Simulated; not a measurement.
Records of electronic-structure calculations.

```
! title: Stack of Hf2NOS MXene under honeycomb GaN, shifted by two thirds of the diagonal in a perpendicular field
! method: plane-wave DFT, PBE-D3(BJ), built-in PAW (and 1 further level or step)
! program: unnamed code
! settings of one run: cutoff 420 eV, 18×18×1 k-mesh, smearing width 0.02585 eV, 2 layers
! cost: 9 runs, 13 min in all on 4 threads of Arm Neoverse V1, shared host (the runs of this entry)
! notes: The program’s warnings: xc potential rough in thin density. There is no gap over 0.03 eV, with or without the field. The first relaxation ran with spin and lost its moment, and the later runs have none; other magnetic states were not tried. Spin-orbit coupling is left out, which matters for the bands of elements this heavy. The MXene’s terminations sit over the metal atoms of its far layer; the site over carbon or nitrogen, which some compounds prefer, was not run.
! gap without field: none
! work function, upper face: 4.23 eV
! step between the vacuum levels: -1.19 eV
! equivalent conductor thickness, atoms held: 9.21 Å
CELL_PARAMETERS angstrom
3.26097 0.00000 0.00000
-1.63049 2.82408 0.00000
0.00000 0.00000 26.00340
ATOMIC_POSITIONS crystal
S 0.33333 0.66667 0.34611
Hf 0.66667 0.33333 0.40770
N 0.00000 0.00000 0.45980
Hf 0.33333 0.66667 0.50911
O 0.66667 0.33333 0.54589
N 0.33333 0.66667 0.65376
Ga 0.00000 0.00000 0.65389
```

[Logs are printed without paths, hosts, clocks, repeated set-up lines and the standing remarks that a program may print on its own settings, such as how far it seeks lower states.]

[Hosts, paths, dates, database ids (printed as entryN), source tags and the programs' standing remarks are cut or masked in the printed files.]

[Maps of the electrostatic potential energy from the program leave out the sawtooth potential of an applied field or a dipole correction, so their vacuum need not be flat; planar profiles and work functions include it.]
